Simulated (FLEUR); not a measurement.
# Magnetic state of 2 ML Fe on Cu(001), 3 substrate layers from several starts, part 3 of 3

Wanted: the moments of 2 ML Fe on Cu(001), 3 substrate layers and the energy of each order that was tried.

FLEUR MaX-R8.1; PBE; all-electron FLAPW film, Dirac cores, scalar-relativistic bands. The settings are cheaper than careful work needs.

So far. Step 3 (Order 2, typed as antiferro +-): It lies 210 meV a seeded atom over the first start, and its largest moment is 2.53 μB against 2.76 μB. Step 4 (Run 3 (no spin polarisation)): It lies 725 meV a seeded atom over the first start.

### 5. A faulty input

A slip in the input shows what the program catches and what it lets pass.

Input file inp.xml:

```
<?xml version="1.0" encoding="UTF-8" standalone="no"?>
<fleurInput fleurInputVersion="0.39">
   <comment>
      Fe2Cu3
   </comment>
   <calculationSetup>
      <cutoffs Kmax="2.54" Gmax="7.6" GmaxXC="7.6" numbands="0"/>
      <scfLoop itmax="50" minDistance="0.00002" maxIterBroyd="15" imix="straight" alpha="0.6" precondParam="0.0" spinf="2.0" sdNocoIR="T"/>
      <coreElectrons ctail="T" frcor="F" kcrel="0" coretail_lmax="0"/>
      <xcFunctional name="pbe" relativisticCorrections="F"/>
      <magnetism jspins="2"/>
      <soc l_soc="F" theta="0.0" phi="0.0" spav="F"/>
      <expertModes spex="0" secvar="F"/>
      <geometryOptimization l_f="F" forcealpha="1.0" forcemix="BFGS" epsdisp="0.00001" epsforce="0.00001"/>
      <ldaU l_linMix="F" mixParam="0.05" spinf="1.0"/>
   </calculationSetup>
   <cell>
      <bzIntegration valenceElectrons="65.0" mode="hist" fermiSmearingEnergy="0.00110248">
         <kPointListSelection listName="default-1"/>
         <xi:include xmlns:xi="http://www.w3.org/2001/XInclude" href="kpts.xml"> </xi:include>
      </bzIntegration>
      <xi:include xmlns:xi="http://www.w3.org/2001/XInclude" href="sym.xml"> </xi:include>
      <filmLattice scale="1.0" dVac="18.9" dTilda="21.4">
         <bravaisMatrixFilm>
            <row-1>    4.8305009121673983     0.0000000000000000</row-1>
            <row-2>    0.0000000000000000     4.8305009121673983</row-2>
         </bravaisMatrixFilm>
         <vacuumEnergyParameters vacuum="1" spinUp="-.25" spinDown="-.25"/>
         <vacuumEnergyParameters vacuum="2" spinUp="-.25" spinDown="-.25"/>
      </filmLattice>
   </cell>
   <atomSpecies>
      <species name="Copper (Cu)" element="Cu" atomicNumber="29">
         <mtSphere radius="2.29" gridPoints="757" logIncrement="0.016"/>
         <atomicCutoffs lmax="8" lnonsphr="6"/>
         <electronConfig flipSpins="F">
            <coreConfig>(1s1/2) (2s1/2) (2p1/2) (2p3/2) (3s1/2) (3p1/2) (3p3/2)</coreConfig>
            <valenceConfig>(4s1/2) (3d3/2) (3d5/2)</valenceConfig>
            <stateOccupation state="(4s1/2)" spinUp="0.500000" spinDown="0.500000"/>
         </electronConfig>
         <energyParameters s="4" p="4" d="3" f="4"/>
      </species>
      <species name="Iron (Fe) 2.801" element="Fe" atomicNumber="26">
         <mtSphere radius="2.26" gridPoints="747" logIncrement="0.016"/>
         <atomicCutoffs lmax="8" lnonsphr="6"/>
         <electronConfig flipSpins="F">
            <coreConfig>(1s1/2) (2s1/2) (2p1/2) (2p3/2)</coreConfig>
            <valenceConfig>(3s1/2) (3p1/2) (3p3/2) (4s1/2) (3d3/2) (3d5/2)</valenceConfig>
            <stateOccupation state="(3d3/2)" spinUp="1.4005" spinDown="0.9995"/>
            <stateOccupation state="(3d5/2)" spinUp="3.0" spinDown="0.6"/>
         </electronConfig>
         <energyParameters s="4" p="4" d="3" f="4"/>
         <lo type="SCLO" l="0" n="3" eDeriv="0"/>
         <lo type="SCLO" l="1" n="3" eDeriv="0"/>
      </species>
   </atomSpecies>
   <atomGroups>
      <atomGroup species="Copper (Cu)">
         <filmPos label="                   1">.0000000000 .0000000000 -6.7583826527</filmPos>
         <force calculate="T" relaxXYZ="TTT"/>
      </atomGroup>
      <atomGroup species="Copper (Cu)">
         <filmPos label="                   2">1.000/2.000 1.000/2.000 -3.3426960441</filmPos>
         <force calculate="T" relaxXYZ="TTT"/>
      </atomGroup>
      <atomGroup species="Copper (Cu)">
         <filmPos label="                   3">.0000000000 .0000000000 .0729905646</filmPos>
         <force calculate="T" relaxXYZ="TTT"/>
      </atomGroup>
      <atomGroup species="Iron (Fe) 2.801">
         <filmPos label="                   4">1.000/2.000 1.000/2.000 3.4401100670</filmPos>
         <force calculate="T" relaxXYZ="TTT"/>
      </atomGroup>
      <atomGroup species="Iron (Fe) 2.801">
         <filmPos label="                   5">.0000000000 .0000000000 6.7583826527</filmPos>
         <force calculate="T" relaxXYZ="TTT"/>
      </atomGroup>
   </atomGroups>
   <output dos="F" band="F" slice="F">
      <bandDOS minEnergy="-.5*Htr" maxEnergy="0.5*Htr" sigma="0.015" storeEVData="T"/>
      <plotting iplot="0" polar="F">
         <plot TwoD="T" vec1="  1.0  0.0  0.0" vec2="  0.0  1.0  0.0" vec3="  0.0  0.0  1.0" zero="  0.0  0.0 -0.5" file="plot"/>
      </plotting>
      <moessbauerParams electricFieldGradient="F" isomerShift="F" coreHyperfine="F" valenceHyperfine="F"/>
   </output>
</fleurInput>
```

Input file crystal.txt:

```
Fe2Cu3
&input film=T cartesian=F /
2.55619100000  0.00000000000  0.00000000000
0.00000000000  2.55619100000  0.00000000000
0.00000000000  0.00000000000  1.00000000000
1.8897261246
1.0 1.0 1.0

5
29 0.00000000000  0.00000000000  -6.75838265273
29 0.50000000000  0.50000000000  -3.34269604405
29 0.00000000000  0.00000000000  0.07299056463
26 0.50000000000  0.50000000000  3.44011006705 : 2.801
26 0.00000000000  0.00000000000  6.75838265273 : 2.801

&kpt div1=10 div2=10 div3=1 gamma=T /
```

Run with:

```console
$ OMP_NUM_THREADS=1 inpgen -f crystal.txt > inpgen.log  # inp.xml is then edited as shown
$ OMP_NUM_THREADS=1 mpirun -n 2 fleur_MPI > fleur.log
```

Output:

```text
[banner, memory and clock lines left out]
Welcome to FLEUR        (www.flapw.de)
      MaX-Release 8.1          (www.max-centre.eu)

 ========== k-point set info ==========
 Selected k-point list: default-1
 k-point list type: mesh
 0 x 0 x 0
 Number of k points: 22

 [... set-up left out ...]
 Iteration:     1   Distance:     161.15642550 me/bohr^3
 Iteration:     2   Distance:     600.71319401 me/bohr^3
**************FLEUR-Error*****************
Error message: differ 2: problems with solving dirac equation
Error occurred in subroutine: differ
Hint: The n=4 l=0 state of an atom with Z=29 seems to be above the reasonable energy range.
Error from PE:0/2
Other PEs with error messages:
     1-differ 2: problems with solving dirac equation
*****************************************

Memory (rank 0): 0.057 GB (peak 0.075 GB)

--- out.xml (last complete iteration) ---
<iteration numberForCurrentRun="    2" overallNumber="    2">
         [... left out ...]
         <bandgap value="0.4585637682" units="eV"/>
         <sumValenceSingleParticleEnergies value="-2924.7016139815" units="Htr"/>
         <FermiEnergy value="-39.2096050392" units="Htr"/>
         [... left out ...]
         <magneticMomentsInMTSpheres units="muBohr">
            <globalMagMoment atomType="1" vec="0.00000   0.00000  -0.00070"/>
            <globalMagMoment atomType="2" vec="0.00000   0.00000   0.00138"/>
            <globalMagMoment atomType="3" vec="0.00000   0.00000   0.00008"/>
            <globalMagMoment atomType="4" vec="0.00000   0.00000   0.00006"/>
            <globalMagMoment atomType="5" vec="0.00000   0.00000   0.00005"/>
         </magneticMomentsInMTSpheres>
         [... left out ...]
         <totalEnergy value="    -9283.8576609465" units="Htr">
            <sumOfEigenvalues value="    -9240.4316064938">
               <coreElectrons value="-6315.7299925123"/>
               <valenceElectrons value="-2924.7016139815"/>
            </sumOfEigenvalues>
         [... left out ...]
            <freeEnergy value="-9283.8576616772"/>
            <extrapolationTo0K value="-9283.8576613118"/>
         </totalEnergy>
         <densityConvergence units="me/bohr^3">
            <chargeDensity spin="1" distance="313.7206855679"/>
            <chargeDensity spin="2" distance="287.9771587952"/>
            <overallChargeDensity distance="600.7131940130"/>
            <spinDensity distance="42.9730569143"/>
         </densityConvergence>
      </iteration>
```

Wall time 8.7 s (2 MPI ranks of Arm Neoverse N1, shared host); peak memory 0.16 GiB.

The run ended with an error.

The program's message: “differ 2: problems with solving dirac equation”

The fault in the input: linear mixing far too strong.

Taking so much of each new density makes the cycles overshoot; a small alpha with Anderson mixing is the cure.

### 6. Ranking

Free energies are divided by the number of seeded atoms.

Orders:

| start | final state | typed order kept | energy over the lowest (meV a seeded atom) | largest sphere moment (μB) | net moment (μB a primitive cell) | mesh matched | CPU time (s) |
| --- | --- | --- | --- | --- | --- | --- | --- |
| ferro ++ | ferromagnetic | yes | 0 | 2.757 | 5.558 | yes | 257.9 |
| antiferro +- | ferrimagnetic | yes | 210.1 | 2.532 | 0.2927 | yes | 273.2 |
| no spin polarisation | non-magnetic | - | 725.1 | 0 | 0 | yes | 157.9 |

### 7. Outcome

* lowest state found: ferromagnetic (typed ferro ++)
* largest site spin moment: 2.76 μB
* next finished state: ferrimagnetic, 210 meV a seeded atom higher
* energy gained by spin polarisation: 725 meV a seeded atom

In words: The lowest state found is ferromagnetic, reached from the start ferro ++, with moments up to 2.76 μB. The next finished state costs 210 meV a seeded atom. Only 3 starts were tried; other patterns of signs, canted and longer-period orders were not. A substrate of 3 unrelaxed layers is a model; thickness and relaxation can move these numbers.

[Logs and program files are shortened in this print: banners, set-up blocks, solver, clock and traceback lines can be left out without a mark of their own.]

[Logs are printed without paths, hosts, clocks, repeated set-up lines and the standing remarks that a program may print on its own settings, such as how far it seeks lower states.]

[Hosts, paths, dates, database ids (printed as entryN), source tags and the programs' standing remarks are cut or masked in the printed files.]

[Where a cell is said to come from a database of computed structures, the database is the Materials Project.]
